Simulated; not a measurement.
# Simulated STM of Ni(331)

Aim: Tersoff-Hamann images and vacuum spectra of Ni(331).

Method: plane-wave DFT, PBE, built-in PAW, in the first sound run; inputs show where later runs differ.

## (1) Starting point

The cell holds 11 atoms: 11 Ni. Its edges and angles: a = 2.489 Å, b = 5.566 Å, c = 25.075 Å, α = 90.0°, β = 90.0°, γ = 102.9°. Vacuum lies along c.

## (2) Relaxing the slab

The structure is relaxed first, because levels and dipoles at a surface follow the positions of the outer atoms.

The input, input.yaml:

```yaml
crystal:
  lattice:
    - [2.48901587, 0.0, 0.0]
    - [-1.24450793, 5.42468432, 0.0]
    - [0.0, 0.0, 25.0754338322]
  atoms:
    - { symbol: Ni, position: [0.05263158, 0.10526316, 0.3389771861], spin: 0.7 }
    - { symbol: Ni, position: [0.73684211, 0.47368421, 0.3711817489], spin: 0.7 }
    - { symbol: Ni, position: [0.42105263, 0.84210526, 0.4033863116], spin: 0.7 }
    - { symbol: Ni, position: [0.10526316, 0.21052632, 0.4355908744], spin: 0.7 }
    - { symbol: Ni, position: [0.78947368, 0.57894737, 0.4677954372], spin: 0.7 }
    - { symbol: Ni, position: [0.47368421, 0.94736842, 0.5], spin: 0.7 }
    - { symbol: Ni, position: [0.15789474, 0.31578947, 0.5322045628], spin: 0.7 }
    - { symbol: Ni, position: [0.84210526, 0.68421053, 0.5644091256], spin: 0.7 }
    - { symbol: Ni, position: [0.52631579, 0.05263158, 0.5966136884], spin: 0.7 }
    - { symbol: Ni, position: [0.21052632, 0.42105263, 0.6288182511], spin: 0.7 }
    - { symbol: Ni, position: [0.89473684, 0.78947368, 0.6610228139], spin: 0.7 }
magnetization:
  spin_polarized: true
kpoints:
  mp_grid: { grid: [11, 5, 1] }
hamiltonian:
  xc: pbe
scf:
  occupations: { method: fermi_dirac, width: 0.1 }
  convergence: { dr2_threshold: 1.0e-08 }
efield:
  axis: 3
  dipole_correction: true
  ramp_position: 0.97
  ramp_width: 0.06
relax:
  f_tol: 0.015
  max_steps: 90
  constraints: [{ sites: [0, 1, 2] }]
output:
  write_potential: true
  write_density: true
  volumetric_format: npy
```

The run is started by

```bash
$ dft run input.yaml --threads 4 --pin off --max-ram 12288MiB --backend cpu --events-out ev --progress --plain --runs-dir out
```

Numbers of over 12 decimals in the logs are rounded to 6 here.

Log:

```text
Warning: crystal.symmetry: narrowed to the stabiliser of the k-point mesh — unitary ops 2 → 1; excluded 1 operation that carries a point of the 11×5×1 mesh (shift [0, 0, 0]) off the mesh (the run samples exactly the mesh kpoints.mp_grid names, as under crystal.symmetry.detect: false, and its converged state has the mesh's symmetry, not the crystal's; ε∞, the Born charges and the force constants of a linear response (`dielectric:` by the response, `phonons.method: dfpt`) are averaged over those of the crystal's operations that the state keeps within a tolerance, where `mesh_tensors`, `unaveraged_element` or `gamma_mean_max_change_ev_ang2` stands beside them; [rest of the remark cut]
Engine: dft, aarch64-unknown-linux-gnu
Pseudopotentials: kind: paw
Pseudopotential: Ni, paw, valence charge 18, recommended cutoff 420 eV (normal), Ni.paw
Functional definition: PBE
  parameter kappa = 0.804
  parameter beta = 0.066725
  exchange = pbe_x(kappa = kappa, mu = beta*pi^2/3)
  correlation = pbe_c(beta = beta)
Crystal: 11 atoms, lattice volume = 338.572 Å³
Basis set: ecut = 420 eV, 6581 PW (Γ), exchange–correlation on 36×80×360 points (8 copies of the dense FFT grid, shifted against one another)
Bands: 124, of which v1, the nominal top of the filled ones, is band 99 counted from 1 (98 counted from 0)
Symmetry: 1 space group operations
k-points: 28 of 55 (time reversal used)
Non-local potential: Ni, projectors of the file, l = 0: 3, l = 1: 2, l = 2: 3, l = 3: 1
PAW form: soft (Blöchl's): semilocal exchange-correlation on the pseudo side does not see the compensation charge
PAW one-centre angular grid: Ni, 590 points (default); XC on 64 Gauss nodes
Initial density: superposition of atomic densities (neutral atoms: chi_scale 0, normalization atom)
Starting moments: Σ|m| = 7.7 μB on 11 of 11 sites
Initial wavefunctions: pseudopotential atomic-orbital guess
Functional: x = pbe(κ = 0.804, μ = 0.219515), c = pbe(β = 0.066725)
SCF iter   1: F=—  HF=-64223.027750 eV  |F-HF|=—  |Δ(HF+E_count)|=         —  Δρ=2.84e-2 (↑1.44e-2 ↓2.84e-2)  dr2=1.07e1  dr2_m=7.55e-1  M=8.223 μB ∫|m|=8.625 μB  β_m=1.00  ethr=3.10e-3  p=0.000 e·Å  D=2.08e-13 V/Å  ΔV_dip=-0.00 eV  dr2_dipole=5.95e-8  V_vac-E_F(+/−)=7.19/7.19 eV  ⟨swp⟩=9.1  Hψ=33298  notcnv=0  defer=417
Mixer restart at iter 1: flushing history
efield: sawtooth ramp at fractional position 0.9700 (set: `efield.ramp_position`, or a place that a band, a saddle search or an elastic batch's reference lends), width 0.0600; the density the first Hamiltonian is built on has a dipole p = 0.000 e·Å; the dipole correction subtracts the counter field D = 2.08e-13 V/Å, which shifts the + side's vacuum level by -0.00 eV against the − side's; the planar-averaged density in the ramp window peaks in size at 5.0e-6 e/Å³
preconditioner: auto → LDOS  [metal: Δε(μ)=0.007 eV  Ē_g=7.166 eV  σ=0.100 eV  W_gap=0.02  n_scr=66 (ndim 8)  ℏωp=21.2 eV  f_vac=0.582  D(μ)=22.71/eV (n_scr^D=256)]
spin=Collinear: LDOS preconditioning applied to the charge; magnetization (m = ρ↑ − ρ↓) channel mixes plain (no charge-response kernel on spin).
SCF iter   2: F=—  HF=-64224.305898 eV  |F-HF|=—  |Δ(HF+E_count)|=    1.28e0  Δρ=1.51e-2 (↑1.51e-2 ↓1.24e-2)  dr2=2.36e0  dr2_m=1.48e-2  M=8.083 μB ∫|m|=8.854 μB  β_m=0.32  ethr=3.10e-3  p=-0.000 e·Å  D=-3.78e-5 V/Å  ΔV_dip=0.00 eV  dr2_dipole=8.60e-6  V_vac-E_F(+/−)=6.11/6.11 eV  ⟨swp⟩=2.2  Hψ=11616  notcnv=0  defer=548
density mixer auto → msr1: a metal under ldos (density of states about μ 3.87 of a free-electron gas's, 66 screened modes)
SCF iter   3: F=—  HF=-64228.180427 eV  |F-HF|=—  |Δ(HF+E_count)|=    3.87e0  Δρ=6.35e-3 (↑6.35e-3 ↓5.63e-3)  dr2=5.09e-1  dr2_m=9.75e-3  M=8.076 μB ∫|m|=8.884 μB  β_m=0.46  ethr=1.19e-3  p=-0.000 e·Å  D=-5.33e-5 V/Å  ΔV_dip=0.00 eV  dr2_dipole=2.43e-7  V_vac-E_F(+/−)=5.61/5.61 eV  ⟨swp⟩=2.7  Hψ=11365  notcnv=0  defer=543
SCF iter   4: F=—  HF=-64232.166914 eV  |F-HF|=—  |Δ(HF+E_count)|=    3.99e0  Δρ=7.04e-3 (↑5.41e-3 ↓7.04e-3)  dr2=3.30e-1  dr2_m=6.41e-3  M=7.870 μB ∫|m|=8.847 μB  β_m=0.73  ethr=2.57e-4  p=-0.000 e·Å  D=-7.82e-5 V/Å  ΔV_dip=0.00 eV  dr2_dipole=1.09e-5  V_vac-E_F(+/−)=4.98/4.98 eV  ⟨swp⟩=2.4  Hψ=11113  notcnv=0  defer=554
SCF iter   5: F=—  HF=-64233.371858 eV  |F-HF|=—  |Δ(HF+E_count)|=    1.20e0  Δρ=4.00e-3 (↑2.29e-3 ↓4.00e-3)  dr2=9.02e-2  dr2_m=5.36e-3  M=7.594 μB ∫|m|=8.654 μB  β_m=0.72  ethr=1.67e-4  p=0.000 e·Å  D=1.27e-4 V/Å  ΔV_dip=-0.00 eV  dr2_dipole=4.71e-5  V_vac-E_F(+/−)=4.72/4.73 eV  ⟨swp⟩=2.5  Hψ=13314  notcnv=0  defer=557
SCF iter   6: F=—  HF=-64233.375465 eV  |F-HF|=—  |Δ(HF+E_count)|=         —  Δρ=3.70e-3 (↑9.85e-4 ↓3.70e-3)  dr2=3.84e-2  dr2_m=1.39e-2  M=7.405 μB ∫|m|=8.449 μB  β_m=0.72  ethr=4.56e-5  p=-0.000 e·Å  D=-1.23e-4 V/Å  ΔV_dip=0.00 eV  dr2_dipole=3.85e-5  V_vac-E_F(+/−)=4.73/4.73 eV  ⟨swp⟩=2.1  Hψ=11421  notcnv=0  defer=585
SCF iter   7: F=—  HF=-64233.372999 eV  |F-HF|=—  |Δ(HF+E_count)|=   2.47e-3  Δρ=1.59e-3 (↑1.14e-3 ↓1.59e-3)  dr2=1.39e-2  dr2_m=1.06e-3  M=7.412 μB ∫|m|=8.452 μB  β_m=0.71  ethr=1.94e-5  p=0.000 e·Å  D=1.75e-4 V/Å  ΔV_dip=-0.00 eV  dr2_dipole=7.40e-5  V_vac-E_F(+/−)=4.65/4.66 eV  ⟨swp⟩=2.0  Hψ=9778  notcnv=0  defer=581
SCF iter   8: F=—  HF=-64233.371571 eV  |F-HF|=—  |Δ(HF+E_count)|=   1.43e-3  Δρ=1.25e-3 (↑9.81e-4 ↓1.25e-3)  dr2=1.12e-2  dr2_m=1.36e-4  M=7.411 μB ∫|m|=8.442 μB  β_m=0.55  ethr=7.04e-6  p=-0.001 e·Å  D=-2.86e-4 V/Å  ΔV_dip=0.01 eV  dr2_dipole=2.88e-4  V_vac-E_F(+/−)=4.66/4.66 eV  ⟨swp⟩=2.2  Hψ=11459  notcnv=0  defer=582
SCF iter   9: F=—  HF=-64233.370618 eV  |F-HF|=—  |Δ(HF+E_count)|=   9.53e-4  Δρ=2.09e-4 (↑1.34e-4 ↓2.09e-4)  dr2=2.10e-4  dr2_m=4.32e-5  M=7.406 μB ∫|m|=8.439 μB  β_m=0.66  ethr=5.67e-6  p=0.000 e·Å  D=2.94e-5 V/Å  ΔV_dip=-0.00 eV  dr2_dipole=5.88e-7  V_vac-E_F(+/−)=4.65/4.65 eV  ⟨swp⟩=2.0  Hψ=9934  notcnv=0  defer=584
SCF iter  10: F=—  HF=-64233.370810 eV  |F-HF|=—  |Δ(HF+E_count)|=   1.92e-4  Δρ=1.64e-4 (↑1.34e-4 ↓1.64e-4)  dr2=1.73e-4  dr2_m=5.63e-6  M=7.400 μB ∫|m|=8.436 μB  β_m=0.56  ethr=1.06e-7  p=-0.000 e·Å  D=-4.20e-5 V/Å  ΔV_dip=0.00 eV  dr2_dipole=1.21e-7  V_vac-E_F(+/−)=4.63/4.63 eV  ⟨swp⟩=2.9  Hψ=14451  notcnv=0  defer=584
SCF iter  11: F=—  HF=-64233.370788 eV  |F-HF|=—  |Δ(HF+E_count)|=   2.13e-5  Δρ=6.45e-5 (↑6.24e-5 ↓6.45e-5)  dr2=3.74e-5  dr2_m=5.17e-6  M=7.400 μB ∫|m|=8.436 μB  β_m=0.56  ethr=8.74e-8  p=0.000 e·Å  D=1.65e-5 V/Å  ΔV_dip=-0.00 eV  dr2_dipole=5.16e-6  V_vac-E_F(+/−)=4.63/4.63 eV  ⟨swp⟩=2.1  Hψ=10493  notcnv=0  defer=584
[...]
SCF iter   4: F=—  HF=-64233.425177 eV  |F-HF|=—  |Δ(HF+E_count)|=   1.36e-5  Δρ=5.36e-5 (↑5.36e-5 ↓4.85e-5)  dr2=1.90e-5  dr2_m=3.96e-6  M=7.384 μB ∫|m|=8.411 μB  β_m=0.47  ethr=1.48e-8  p=-0.003 e·Å  D=-1.69e-3 V/Å  ΔV_dip=0.04 eV  dr2_dipole=4.16e-6  V_vac-E_F(+/−)=4.66/4.61 eV  ⟨swp⟩=2.0  Hψ=11629  notcnv=0  defer=601
SCF iter   5: F=—  HF=-64233.425182 eV  |F-HF|=—  |Δ(HF+E_count)|=   5.83e-6  Δρ=2.20e-5 (↑2.03e-5 ↓2.20e-5)  dr2=1.09e-6  dr2_m=9.61e-7  M=7.384 μB ∫|m|=8.411 μB  β_m=0.56  ethr=9.62e-9  p=-0.003 e·Å  D=-1.64e-3 V/Å  ΔV_dip=0.04 eV  dr2_dipole=5.20e-13  V_vac-E_F(+/−)=4.66/4.61 eV  ⟨swp⟩=2.0  Hψ=10373  notcnv=0  defer=601
SCF iter   6: F=—  HF=-64233.425184 eV  |F-HF|=—  |Δ(HF+E_count)|=   1.64e-6  Δρ=1.52e-5 (↑1.14e-5 ↓1.52e-5)  dr2=1.15e-6  dr2_m=3.03e-7  M=7.384 μB ∫|m|=8.412 μB  β_m=0.57  ethr=5.51e-10  p=-0.003 e·Å  D=-1.62e-3 V/Å  ΔV_dip=0.04 eV  dr2_dipole=1.56e-8  V_vac-E_F(+/−)=4.65/4.61 eV  ⟨swp⟩=3.1  Hψ=14855  notcnv=0  defer=601
SCF iter   7: F=—  HF=-64233.425184 eV  |F-HF|=—  |Δ(HF+E_count)|=   2.21e-7  Δρ=5.64e-6 (↑5.17e-6 ↓5.64e-6)  dr2=1.77e-7  dr2_m=7.27e-8  M=7.385 μB ∫|m|=8.412 μB  β_m=0.69  ethr=5.51e-10  p=-0.003 e·Å  D=-1.62e-3 V/Å  ΔV_dip=0.04 eV  dr2_dipole=5.98e-8  V_vac-E_F(+/−)=4.65/4.61 eV  ⟨swp⟩=2.1  Hψ=10445  notcnv=0  defer=601
SCF iter   8: F=—  HF=-64233.425184 eV  |F-HF|=—  |Δ(HF+E_count)|=   2.07e-7  Δρ=4.75e-6 (↑4.75e-6 ↓3.52e-6)  dr2=1.49e-7  dr2_m=9.00e-9  M=7.385 μB ∫|m|=8.412 μB  β_m=0.59  ethr=8.94e-11  p=-0.003 e·Å  D=-1.61e-3 V/Å  ΔV_dip=0.04 eV  dr2_dipole=2.09e-10  V_vac-E_F(+/−)=4.65/4.61 eV  ⟨swp⟩=2.0  Hψ=12187  notcnv=0  defer=601
SCF iter   9: F=—  HF=-64233.425184 eV  |F-HF|=—  |Δ(HF+E_count)|=   1.02e-8  Δρ=1.72e-6 (↑7.60e-7 ↓1.72e-6)  dr2=1.78e-8  dr2_m=3.75e-9  M=7.385 μB ∫|m|=8.412 μB  β_m=0.71  ethr=7.53e-11  p=-0.003 e·Å  D=-1.61e-3 V/Å  ΔV_dip=0.04 eV  dr2_dipole=5.36e-9  V_vac-E_F(+/−)=4.65/4.61 eV  ⟨swp⟩=2.0  Hψ=10951  notcnv=0  defer=601
SCF iter  10: F=—  HF=-64233.425184 eV  |F-HF|=—  |Δ(HF+E_count)|=   1.71e-8  Δρ=1.12e-6 (↑8.88e-7 ↓1.12e-6)  dr2=7.44e-9  dr2_m=5.48e-10  M=7.385 μB ∫|m|=8.412 μB  β_m=0.60  ethr=8.99e-12  p=-0.003 e·Å  D=-1.61e-3 V/Å  ΔV_dip=0.04 eV  dr2_dipole=2.29e-10  V_vac-E_F(+/−)=4.65/4.61 eV  ⟨swp⟩=2.9  Hψ=14356  notcnv=0  defer=601
SCF iter  11: F=—  HF=-64233.425184 eV  |F-HF|=—  |Δ(HF+E_count)|=   1.19e-9  Δρ=1.29e-6 (↑3.02e-7 ↓1.29e-6)  dr2=1.92e-8  dr2_m=1.02e-9  M=7.385 μB ∫|m|=8.412 μB  β_m=0.53  ethr=3.76e-12  p=-0.003 e·Å  D=-1.61e-3 V/Å  ΔV_dip=0.04 eV  dr2_dipole=6.34e-9  V_vac-E_F(+/−)=4.65/4.61 eV  ⟨swp⟩=2.0  Hψ=10741  notcnv=0  defer=601
SCF iter  12: F=-64233.425184 eV  HF=-64233.425184 eV  |F-HF|=1.11e-8  |Δ(HF+E_count)|=  2.11e-10  Δρ=1.03e-6 (↑1.43e-7 ↓1.03e-6)  dr2=9.83e-9  dr2_m=7.03e-10  M=7.385 μB ∫|m|=8.412 μB  ethr=3.76e-12  p=-0.003 e·Å  D=-1.61e-3 V/Å  ΔV_dip=0.04 eV  dr2_dipole=2.91e-9  V_vac-E_F(+/−)=4.65/4.61 eV  ⟨swp⟩=7.0  Hψ=39517  notcnv=0
SCF 4 converged in 12 iterations: F = -64233.425184 eV  dr2 = 9.83e-9
relax step   4: F+E_penalty+E_count = -64233.42518449 eV  Δ(F+E_penalty+E_count) = -3.340e-4 eV  max|allowed force component| = 7.024e-3 eV/Å  Δτ_max = 0.0080 Å  (12 SCF iters, accepted)
NSCF: frozen V_eff on 28 k-points
the band table was solved once a step of the walk had ended and its energy, with any forces and stress, was formed, with the checks that follow a solve (36728 applications of the Hamiltonian). They found nothing against the state; the energy, forces and stress were not computed again (output.eigenvalues in the input reference)
WARN: The output density's exchange-correlation potential varies sharply where the density is thin. Do not read a vacuum level from v_tot or v_xc, or from such a field of the output density. On a cell that repeats whose density bears no net charge and no dipole along the vacuum's axis use v_es (v_loc + v_h of the components); under efield.dipole_correction with no amplitude use v_es + v_field, which holds any externa [...]
SCF converged after 12 iterations
Magnetization: 7.3849 μB (102.6924 up, 95.3076 down)
Absolute magnetization: 8.4205 μB (∫|ρ↑−ρ↓|, with the PAW one-centre terms)
Spin contamination: 0.1003 ħ² per cell (⟨S²⟩ above its minimum at these occupations)
Per-site moments (μB) at R_I (Å): [(0.777349, 1.014321), (0.747108, 1.014503), (0.677335, 1.020392), (0.707027, 1.014321), (0.654660, 1.019491), (0.677413, 1.018899), (0.658409, 1.018899), (0.707129, 0.982140), (0.671051, 1.001923), (0.743723, 1.006499), (0.769853, 0.982140)]
Free energy (F): -64233.425184 eV
Harris-Foulkes:  -64233.425184 eV  (|F-HF|=1.11e-8)
Internal energy: -64232.787580 eV  (E = F + TS)
E sigma→0 (E₀):  -64233.106382 eV
Entropy (-TS):   -0.637604 eV (-57.964 meV/atom)
Fermi energy:    3.474320 eV
Dipole field:    D = -0.001557 V/Å  (p = -0.002913 e·Å, saw-weighted, corrected)
Work function:   Φ+ = 4.6533 eV   Φ− = 4.6143 eV
Levels:          The Fermi level and band energies are counted from a zero that moves with the ramp; work functions are not
--- Per-component energies (eV) ---
  E_band       = -6009.963035
  E_kinetic    = 3097.653470
  E_local      = -500218.327788  (includes V_loc(G=0)·N_el)
  E_nonlocal   = 7007.964251
  E_hartree    = 245547.613318
  E_xc         = -924.651478
  E_vxc        = -1191.570399  (∫ρ·V_xc dr)
  E_paw        = -17939.851715  (= ΣΔE_a)
  E_vpaw       = -5800.912031  (= ΣTr[D̂ρ^β])
  E_aug_tail   = 0.005842  (compensation charges beyond the density's cutoff)
  E_efield     = 0.000002  (sawtooth field / dipole correction)
  E_vefield    = -0.006531  (∫n·V_field dr)
  E_ewald      = 199196.806519
  E_smearing   = -0.637604  (= −TS)
  E_closure    = 0.000000  (closes the sum)
  Σ components = -64233.425184   (vs F -64233.425184, Δ=0.00e0)
--- Forces (eV/Å), atoms counted from 1 ---
  atom   1  Ni    -0.00017157     0.09679788     0.59635816
  atom   2  Ni    -0.00053312    -0.01142839    -0.13703164
  atom   3  Ni     0.00051056    -0.08703494    -0.46052754
  atom   4  Ni     0.00003771     0.00012050    -0.00154015
  atom   5  Ni     0.00005024     0.00004852     0.00148716
  atom   6  Ni     0.00003580     0.00229937     0.00300018
  atom   7  Ni    -0.00005981    -0.00582634    -0.00157794
  atom   8  Ni    -0.00010072     0.00129714    -0.00458444
  atom   9  Ni     0.00006308    -0.00153270     0.00640958
  atom  10  Ni     0.00008288     0.00702450    -0.00485615
  atom  11  Ni     0.00008504    -0.00177181     0.00282040
  max |Σ_I F_I| component: 4.24e-5 eV/Å
--- Band table (eV; the first three rows and the last of 56) ---
  k-point 0 ↑: bands = [... 95 lower, 2.6957, 2.7621, 2.7748, 2.8508, 2.8573, 2.8803, 2.9075, 2.9476, ... 21 higher]
  k-point 1 ↑: bands = [... 95 lower, 2.6213, 2.6463, 2.6842, 2.7801, 2.8016, 2.8488, 2.8854, 2.9201, ... 21 higher]
  k-point 2 ↑: bands = [... 95 lower, 2.6449, 2.6477, 2.7174, 2.7400, 2.7744, 2.8138, 2.8403, 2.8593, ... 21 higher]
  k-point 27 ↓: bands = [... 95 lower, 3.7166, 3.7320, 3.8088, 3.8374, 4.4880, 4.6482, 5.0438, 5.2672, ... 21 higher]
--- Relaxed structure (4 steps of the walk, 4 accepted, 0 SCFs on fresh bases) ---
  F+E_penalty+E_count = -64233.42518449 eV   max|allowed force component| = 7.024e-3 eV/Å
  atoms:
    - { symbol: Ni, position: [0.052632, 0.105263, 0.338977] }
    - { symbol: Ni, position: [0.736842105, 0.473684, 0.371182] }
    - { symbol: Ni, position: [0.42105263, 0.842105, 0.403386] }
    - { symbol: Ni, position: [0.106632, 0.212909, 0.434234] }
    - { symbol: Ni, position: [0.791614, 0.582676, 0.467584] }
    - { symbol: Ni, position: [0.475581, 0.950666, 0.499573] }
    - { symbol: Ni, position: [0.158127, 0.315860, 0.531179] }
    - { symbol: Ni, position: [0.843586, 0.686566, 0.563550] }
    - { symbol: Ni, position: [0.531036, 0.061156, 0.597370] }
    - { symbol: Ni, position: [0.212421, 0.423755, 0.627736] }
    - { symbol: Ni, position: [0.894542, 0.788043, 0.655929] }
```

Elapsed: 9.8 min, on 4 threads of Arm Neoverse V1, shared host; peak memory 2.2 GiB.

Step by step:

```tsv
step	energy less that of the first step (eV)	largest force component (eV/Å)
1	0.0000	0.6660
2	-0.0327	0.4113
3	-0.0541	0.0545
4	-0.0544	0.0070
```

The atoms that moved most (Å):

```tsv
atom	dx	dy	dz	length
Ni11	0.001	-0.008	-0.128	0.128
Ni9	0.001	0.046	0.019	0.050
Ni4	0.000	0.013	-0.034	0.036
Ni10	0.001	0.015	-0.027	0.031
Ni7	0.000	0.000	-0.026	0.026
Ni8	0.001	0.013	-0.022	0.025
Ni5	0.001	0.020	-0.005	0.021
Ni6	0.001	0.018	-0.011	0.021
```

Numbers from this step:

```
energy at zero smearing        : -64233.1064 eV
total moment                   : 7.385 μB
work function, upper face      : 4.653 eV
work function, lower face      : 4.614 eV
dipole along the normal        : -0.002913 e·Å
step between the vacuum levels : 0.03904 eV
```

Site moment by atom:

```tsv
atom	site moment (μB)
Ni1	0.777
Ni2	0.747
Ni3	0.677
Ni4	0.707
Ni5	0.655
Ni6	0.677
Ni7	0.658
Ni8	0.707
Ni9	0.671
Ni10	0.744
Ni11	0.770
```

The relaxation took 4 steps and lowered the energy by 0.054 eV; the largest force on the free atoms ends at 0.0070 eV/Å.

The work function of the upper face is 4.65 eV.

(Continued in part 2 of 3.)

[Logs are printed without paths, hosts, clocks, repeated set-up lines and the standing remarks that a program may print on its own settings, such as how far it seeks lower states.]

[Hosts, paths, dates, database ids (printed as entryN), source tags and the programs' standing remarks are cut or masked in the printed files.]
